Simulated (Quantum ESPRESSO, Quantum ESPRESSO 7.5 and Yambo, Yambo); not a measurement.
# Ti2CO2 (MXene monolayer): G0W0 on several meshes in Yambo

Wanted: mesh dependence of G0W0 for Ti2CO2 (MXene monolayer).

Calculated with Quantum ESPRESSO 7.5 and Yambo 5.3.0; PBE and many-body steps on it, plane waves.

### Step 1. Starting point

The cell holds 5 atoms: 1 C, 2 Ti and 2 O. Its edges and angles: a = 3.029 Å, b = 3.029 Å, c = 18.000 Å, α = 90.0°, β = 90.0°, γ = 120.0°. Vacuum lies along c.

The structure was relaxed with PBE. The runs that relaxed it are not among those shown.

### Step 2. Empty states on the mesh, 6×6×1 mesh, 210 bands

This step: Quantum ESPRESSO 7.5; DFT, PBE, plane waves, norm-conserving pseudopotentials.

The sums over transitions need many empty states on a uniform mesh; this step solves for them.

Contents of pw.in:

```
&control
  calculation = 'nscf'
  prefix = 'x'
  outdir = 'o'
  pseudo_dir = 'pseudo'
/
&system
  ibrav = 0
  nat = 5
  ntyp = 3
  ecutwfc = 76.0
  nbnd = 210
  force_symmorphic = .true.
/
&electrons
  conv_thr = 1e-9
  electron_maxstep = 80
  diago_full_acc = .true.
  diago_thr_init = 5e-6
/
ATOMIC_SPECIES
  C 12.011 C.upf
  Ti 47.867 Ti.upf
  O 15.999 O.upf
CELL_PARAMETERS angstrom
  3.0291313401 -0.0000000000 0.0000000000
  -1.5145656700 2.6233046919 0.0000000000
  0.0000000000 0.0000000000 18.0000000000
ATOMIC_POSITIONS crystal
  C 0.0000000000 0.0000000000 0.5000000000
  Ti 0.3333333333 0.6666666667 0.5725987754
  Ti 0.6666666667 0.3333333333 0.4274012246
  O 0.6666666667 0.3333333333 0.6228030389
  O 0.3333333333 0.6666666667 0.3771969611
K_POINTS automatic
  6 6 1 0 0 0
```

The run is started by

```
> OMP_NUM_THREADS=1 mpirun -n 4 pw.x -nk 4 -in pw.in > pw.out
```

What it wrote:

```text
Program PWSCF v.7.5 starts

     This program is part of the open-source Quantum ESPRESSO suite
     for quantum simulation of materials; please cite
         "P. Giannozzi et al., J. Phys.:Condens. Matter 21 395502 (2009);
         "P. Giannozzi et al., J. Phys.:Condens. Matter 29 465901 (2017);
         "P. Giannozzi et al., J. Chem. Phys. 152 154105 (2020);
     in publications or presentations arising from this work. More details at

     Atomic positions and unit cell read from directory:
     o/x.save/

     Message from routine setup:
[...]
k = 0.0000 0.3849 0.0000 ( 10776 PWs)   bands (ev):

[...]
28.9459  29.3169  30.4296  30.6263  31.0888  31.6905  31.8029  32.1788
     [... 15 further rows ...]
    67.1157  67.4274  67.6699  67.6915  68.1011  68.1150  68.4023  68.4930
    68.7929  69.0088

          k = 0.0000-0.5774 0.0000 ( 10810 PWs)   bands (ev):

     [... further k-points ...]

     highest occupied, lowest unoccupied level (ev):     0.7887    1.1335

     XML data file, pseudopotentials, collected wavefunctions

=------------------------------------------------------------------------------=
   JOB DONE.
=------------------------------------------------------------------------------=
```

It took 49 s on 4 MPI ranks of Arm Neoverse V1, shared host; peak memory 1 GiB.

Numbers from this step:

```
gap                                                           : 0.3448 eV
k of the valence top                                          : 0, 0, 0
k of the conduction bottom                                    : 0, -0.5, 0
least direct gap                                              : 0.6500 eV
k points computed                                             : 7
lowest point of the top converged band, above the valence top : 64.9001 eV
```

On this mesh the gap is 0.345 eV.

The density comes from a self-consistent run that is not shown.

### Step 3. Conversion and set-up

This step: Yambo 5.3.0; conversion and set-up on PBE, plane waves, norm-conserving pseudopotentials.

The states are converted to the many-body program's format and the q mesh is built.

The run is started by

```
> (cd o/x.save; p2y > p2y.log; mv SAVE ../..); yambo > setup.log
```

What it wrote:

```text
 Yambo, version 5.3.0

 [02] CORE Variables Setup
 =========================

  [02.01] Unit cells
  ==================

  Cell kind             :  HCP
  Atoms in the cell     :  C  Ti  O
  number of C  atoms    :  1
  number of Ti atoms    :  2
  number of O  atoms    :  2

  List of atomic masses
  Mass of C     :  12.01100
  Mass of Ti    :  47.86700
  Mass of O     :  15.99900

  List of atomic coordinates    : [cc]
  C1       :   0.00000   0.00000  17.00754  order 1
  Ti1       : -0.22322E-09   3.3049       19.477      order 2
[...]
BZ  Q-points                                      :   36

 K/Q-points units:
 rlu = crystal or reduced units; cc = cartesian coordinates; iku = interal k-units

 Q [1]          [rlu]:  0.000000  0.000000  0.000000
 Q [2]          [rlu]:  0.24094E-17  0.16667       0.0000
 Q [3]          [rlu]:  0.48188E-17  0.33333       0.0000
 Q [4]          [rlu]: -0.72281E-17 -0.50000       0.0000
 Q [5]          [rlu]:  0.166667  0.166667  0.000000
 Q [6]          [rlu]:  0.166667  0.333333  0.000000
 Q [7]          [rlu]:  0.333333  0.333333  0.000000

  [03.01] X indexes
  =================

   [03.01.01] Sigma indexes
   ========================

 [06] Game Over & Game summary
```

### Step 4. 6×6×1

G0W0 replaces the xc potential by the self-energy, built once from these orbitals. Only a window of levels is corrected, while the sums run over the empty bands that the input names.

This step: G0W0 on PBE, plane waves, norm-conserving pseudopotentials.

Contents of gw2.in:

```
HF_and_locXC
gw0
dyson
ppa
em1d
rim_cut
rim_w
RandQpts= 3000000
RandGvec= 100 RL
CUTGeo= "slab z"
RandGvecW= 9 RL
EXXRLvcs= 76 Ry
VXCRLvcs= 304 Ry
Chimod= "HARTREE"
% BndsRnXp
 1 | 108 |
%
NGsBlkXp= 9.5 Ry
% LongDrXp
 1 | 1 | 0 |
%
% GbndRnge
 1 | 108 |
%
DysSolver= "n"
ExtendOut
PPAPntXp= 27.21138 eV
% QPkrange
 1 | 1 | 19 | 22 |
 4 | 4 | 19 | 22 |
%
```

The run is started by

```
> OMP_NUM_THREADS=1 mpirun -n 4 yambo -F gw2.in -J gw2 -C gw2 > gw2.log
```

What it wrote:

```text
 Yambo, version 5.3.0

 [02] CORE Variables Setup
 =========================

  [... cell, symmetries and grids as in the set-up ...]

  [02.05] Energies & Occupations
  ==============================

  [X] === General ===
  [X] Electronic Temperature                        :  0.000000  0.000000 [eV K]
  [X] Bosonic    Temperature                        :  0.000000  0.000000 [eV K]
  [X] Finite Temperature mode                       : no
  [X] El. density                                   :  0.27965E+24 [cm-3]
  [X] Fermi Level                                   :  0.788701 [eV]

  [X] === Gaps and Widths ===
  [X] Conduction Band Min                           :  0.344791 [eV]
  [X] Valence Band Max                              :  0.000000 [eV]
  [X] Filled Bands                                  :  20
  [X] Empty Bands                                   :   21  210
  [X] Direct Gap                                    :  0.649980 [eV]
  [X] Direct Gap localized at k                     :  1
  [X] Indirect Gap                                  :  0.344791 [eV]
  [X] Indirect Gap between kpts                     :   1   4
  [X] Last valence band width                       :  2.814655 [eV]
  [X] 1st conduction band width                     :  0.804903 [eV]

 [03] Transferred momenta grid and indexing
 ==========================================

 IBZ Q-points                                      :   7
 BZ  Q-points                                      :   36

 K/Q-points units:
 rlu = crystal or reduced units; cc = cartesian coordinates; iku = interal k-units

 Q [1]          [rlu]:  0.000000  0.000000  0.000000
 Q [2]          [rlu]:  0.24094E-17  0.16667       0.0000
 Q [3]          [rlu]:  0.48188E-17  0.33333       0.0000
 Q [4]          [rlu]: -0.72281E-17 -0.50000       0.0000
 Q [5]          [rlu]:  0.166667  0.166667  0.000000
 Q [6]          [rlu]:  0.166667  0.333333  0.000000
 Q [7]          [rlu]:  0.333333  0.333333  0.000000

 [04] Coloumb potential Random Integration (RIM)
 ===============================================

 Performing RIM of v_slab

  [04.01] RIM initialization
  ==========================

  * Diagonal components only detected *

  8 x (sBL volume)        :  0.057107 [a.u.]
  sBZ random points       :  3000000
  Points outside the sBZ  :  24000829
  RL volume               :  0.256983 [a.u.]
  Integrated volume       :  0.256974 [a.u.]

  [04.02] RIM integrals
  =====================

  Gamma point sphere radius             :  0.049601 [a.u.]
  Points outside the sphere             :  2398884
  [Int_sBZ(q=0) 1/q^2]*(Vol_sBZ)^(-1/3) =:  7.639465
                                 should be <:  7.795600

  Summary of Coulomb integrals for non-metallic bands |Q|[au] RIM/Bare

  Q [1] 0.100000E-4 0.979971 * Q [2] 0.211242 1.100309
  Q [5] 0.365883 1.045735 * Q [3] 0.422485 1.035030
  Q [6] 0.558895 1.020295 * Q [4] 0.633727 1.015708
  Q [7] 0.731765 1.011777
  Non-periodic chartesian directions : none
  Optical renormalization            :  34.01507 [au]
  Polarizability dimension           : length

 [05] Coloumb potential CutOffslab
 =================================

 Cut directionsZ
 Slab Cutoff:Z
 Symmetry test passed : yes

 [06] Dipoles
 ============

  [06.01] Setup: observables and procedures
  =========================================

  [WARNING] [x,Vnl] slows the Dipoles computation. To neglect it rename the ns.kb_pp file

 [07] Dynamic Dielectric Matrix (PPA)
 ====================================

 [WR./gw2//ndb.pp]---------------------------------------------------------------
  Brillouin Zone Q/K grids (IBZ/BZ)                :    7   36    7   36
  RL vectors                                       :  13559 [WF]
  Coulomb cutoff potential                         : slab z
  Electronic Temperature                           :  0.000000 [K]
  Bosonic    Temperature                           :  0.000000 [K]
  PPA    diel. fun.  energies                      : Perdew, Burke & Ernzerhof(X)+Perdew, Burke & Ernzerhof(C)
[...]
RL vectors in the sum                            :  13559
  [r,Vnl] included                                 : yes
  Field direction                                  :  0.707107E-5  0.707107E-5   0.00000
  BZ energy Double Grid                            : no
  BZ energy DbGd points                            : 0
  BZ Q point size factor                           : -1.000000
  X Optical Averaged directions                    : none

 [08] Local Exchange-Correlation + Non-Local Fock
 ================================================

 [VXC] Plane waves :   86337
 [EXS] Plane waves :  10745

 QP @ state[ 1 ] K range:  1  1
 QP @ state[ 1 ] b range:  19  22
 QP @ state[ 2 ] K range:   4   4
 QP @ state[ 2 ] b range:  19  22

 [xc] Functional : Perdew, Burke & Ernzerhof(X)+Perdew, Burke & Ernzerhof(C)
 [xc] LIBXC used to calculate xc functional
  PP Number of Atomic Species                      :  3
  NLCC RL compoments                               :   86337
  PP Number of Atomic Species                      :  3
  NLCC RL compoments                               :   86337

 [xc] E_xc :  -23.30738 [Ha]
      E_xc :  -46.61476 [Ry]

  Local XC kind (lXC) : Perdew, Burke & Ernzerhof(X)+Perdew, Burke & Ernzerhof(C)
  Non-Local XC kind (nlXC) : Hartree-Fock

  Corrections @ K [1] :  [eV]
 <19|nlXC|19> = -18.55552 -0.98480E-18 <19|lXC|19> = -17.48486 -0.94408E-16
 <20|nlXC|20> = -18.55552 -0.88998E-17 <20|lXC|20> = -17.48486  0.37763E-15
 <21|nlXC|21> = -12.65436  0.10735E-17 <21|lXC|21> = -19.72584  0.75527E-15
 <22|nlXC|22> = -12.65439  0.48751E-17 <22|lXC|22> = -19.72584  0.37763E-15

  Corrections @ K [4] :  [eV]
 <19|nlXC|19> = -19.73204 -0.40741E-17 <19|lXC|19> = -16.90707 -0.84083E-16
 <20|nlXC|20> = -18.51106  0.25058E-17 <20|lXC|20> = -16.60087  0.14161E-15
 <21|nlXC|21> = -13.13932 -0.12436E-17 <21|lXC|21> = -18.76925 -0.18882E-15
 <22|nlXC|22> = -12.21164  0.76559E-18 <22|lXC|22> = -20.23535  0.000000

 [09] Dyson equation: Newton solver
 ==================================

  [09.01] RIM-W interpolation
  ===========================

  [WARNING] RIM-W works only for 2D semiconductors with slab cutoff
  Found compatible q grid: 2D
  q_min[ 1 ]:  0.16667      0.38375E-11   0.0000     [rlu]
   0.166667  0.083333  0.000000 [iku]
  q_min[ 2 ]:  0.73362E-11  0.16667       0.0000     [rlu]
   0.73362E-11  0.16667       0.0000     [iku]
  G-vectors :   9
  G-vectors loaded:   65
  Number of interpolated frequencies:  2

  Evaluating coefficients q = 0
  Evaluating coefficients q = 0

  [09.02] RIM-W integrals
  =======================

  8 x (sBL volume)        :  0.057107 [a.u.]
  sBZ random points       :  3000000
  Points outside the sBZ  :  24000829
  RL volume               :  0.256983 [a.u.]
  Integrated volume       :  0.256974 [a.u.]

  [09.03] RIM integrals
  =====================

  Comparison between head Wc = W - v averages: < Wc > [au] RIM-W/RIM

   < -Wc [Q = 1] > 0.568826E-1 0.246939E-3 * < -Wc [Q = 2] > 0.004545 0.004318
   < -Wc [Q = 3] > 0.745537E-3 0.729630E-3 * < -Wc [Q = 4] > 0.253113E-3 0.250686E-3
   < -Wc [Q = 5] > 0.001091 0.001061 * < -Wc [Q = 6] > 0.355193E-3 0.351159E-3
   < -Wc [Q = 7] > 0.169244E-3 0.168094E-3

  Comparison between head Wc = W - v averages: < Wc > [au] RIM-W/RIM

   < -Wc [G = 1,G`=0] > 0.568826E-1 0.246939E-3 * < -Wc [G = 2,G`=0] >-0.003511 0.000000
   < -Wc [G = 3,G`=0] >-0.003511 0.000000 * < -Wc [G = 4,G`=0] > 0.125886E-3  0.00000
   < -Wc [G = 5,G`=0] > 0.125866E-3  0.00000 * < -Wc [G = 6,G`=0] > 0.172880E-3  0.00000
   < -Wc [G = 7,G`=0] > 0.172890E-3  0.00000 * < -Wc [G = 8,G`=0] >-0.567497E-4  0.00000
   < -Wc [G = 9,G`=0] >-0.567474E-4  0.00000

 [10] G0W0 (W PPA)
 =================

 [  GW  ] Bands range     :    1  108
 [GW/PPA] G damping       :  0.100000 [eV]

 QP @ state[ 1 ] K range:  1  1
 QP @ state[ 1 ] b range:  19  22
 QP @ state[ 2 ] K range:   4   4
 QP @ state[ 2 ] b range:  19  22

  Sc/G bands                                       :    1  108
  Sc/G damping                                     :  0.100000 ev
  Sc bands terminator                              : no
  Sx RL components                                 :  10745

  QP @ state[ 1 ] K range                          :  1  1
  QP @ state[ 1 ] b range                          :  19  22
  QP @ state[ 2 ] K range                          :   4   4
  QP @ state[ 2 ] b range                          :  19  22
  GF energies kind                                 : Perdew, Burke & Ernzerhof(X)+Perdew, Burke & Ernzerhof(C)
  GF WF`s kind                                     : Perdew, Burke & Ernzerhof(X)+Perdew, Burke & Ernzerhof(C)
  Xs energies kind                                 : Perdew, Burke & Ernzerhof(X)+Perdew, Burke & Ernzerhof(C)
  Xs WF`s kind                                     : Perdew, Burke & Ernzerhof(X)+Perdew, Burke & Ernzerhof(C)

 [14] Game Over & Game summary
```

Numbers from this step:

```yaml
g0w0_gap_on_the_points_computed: 0.9591 eV
starting_gap_on_the_mesh: 0.3448 eV
k_of_the_valence_top: 0, 0, 0
k_of_the_conduction_bottom: 0, -0.5, 0
least_direct_g0w0_gap_on_the_computed_points: 1.439 eV
z_at_the_valence_top: 0.6592
z_at_the_conduction_bottom: 0.6466
```

The gap on the mesh goes from 0.34 eV to 0.96 eV, a correction of +0.61 eV.

### Step 5. Empty states on the mesh, 9×9×1 mesh, 108 bands

This step: Quantum ESPRESSO 7.5; DFT, PBE, plane waves, norm-conserving pseudopotentials.

Edit pw.in of step 2 so:

```diff
@@ -11,3 +11,3 @@
   ecutwfc = 76.0
-  nbnd = 210
+  nbnd = 108
   force_symmorphic = .true.
@@ -35,2 +35,2 @@
 K_POINTS automatic
-  6 6 1 0 0 0
+  9 9 1 0 0 0
```

The run is started by

```
> OMP_NUM_THREADS=1 mpirun -n 4 pw.x -nk 4 -in pw.in > pw.out
```

What it wrote:

```text
[banner, memory and clock lines left out]
Program PWSCF v.7.5 starts

     Atomic positions and unit cell read from directory:
     o/x.save/

     Message from routine setup:
     using ibrav=0 with symmetry is DISCOURAGED, use correct ibrav instead

     G-vector sticks info

     bravais-lattice index     =            0
     lattice parameter (alat)  =       5.7242  a.u.
     unit-cell volume          =     965.2414 (a.u.)^3
     number of atoms/cell      =            5
     number of atomic types    =            3
     number of electrons       =        40.00
[...]
37.6312  37.6312  37.9702  38.1811

          k = 0.0000 0.1283 0.0000 ( 10709 PWs)   bands (ev):

[...]
37.4375  37.7400  38.0197  38.1439

          k = 0.0000 0.2566 0.0000 ( 10770 PWs)   bands (ev):

[...]
34.4237  34.5236  34.9581  35.2125  35.3471  35.7164  35.9057  35.9721
    36.5912  36.7163  36.9920  37.0381  37.4887  37.6803  37.9434  38.3376
    38.8054  38.8807  38.9317  39.3932

          k = 0.0000 0.3849 0.0000 ( 10776 PWs)   bands (ev):

     [... further k-points ...]

     highest occupied, lowest unoccupied level (ev):     0.7887    1.1487

     XML data file, pseudopotentials, collected wavefunctions
```

Elapsed: 32 s, on 4 MPI ranks; peak memory 0.69 GiB.

Numbers from this step:

| Property | Result |
| --- | --- |
| gap | 0.3600 eV |
| k of the valence top | 0, 0, 0 |
| k of the conduction bottom | 0, 0.4444, 0 |
| least direct gap | 0.6500 eV |
| k points computed | 12 |
| lowest point of the top converged band, above the valence top | 37.36 eV |

On this mesh the gap is 0.360 eV.

(Part 1 of 2 ends here.)

[Paths, hosts, dates, memory and timing lines, banners, echoed tables and standing remarks are left out of the program output.]

[Logs are printed without paths, hosts, clocks, repeated set-up lines and the standing remarks that a program may print on its own settings, such as how far it seeks lower states.]

[Runs of the session that timed out or met a known fault of the program may be left out.]

[Hosts, paths, dates, database ids (printed as entryN), source tags and the programs' standing remarks are cut or masked in the printed files.]
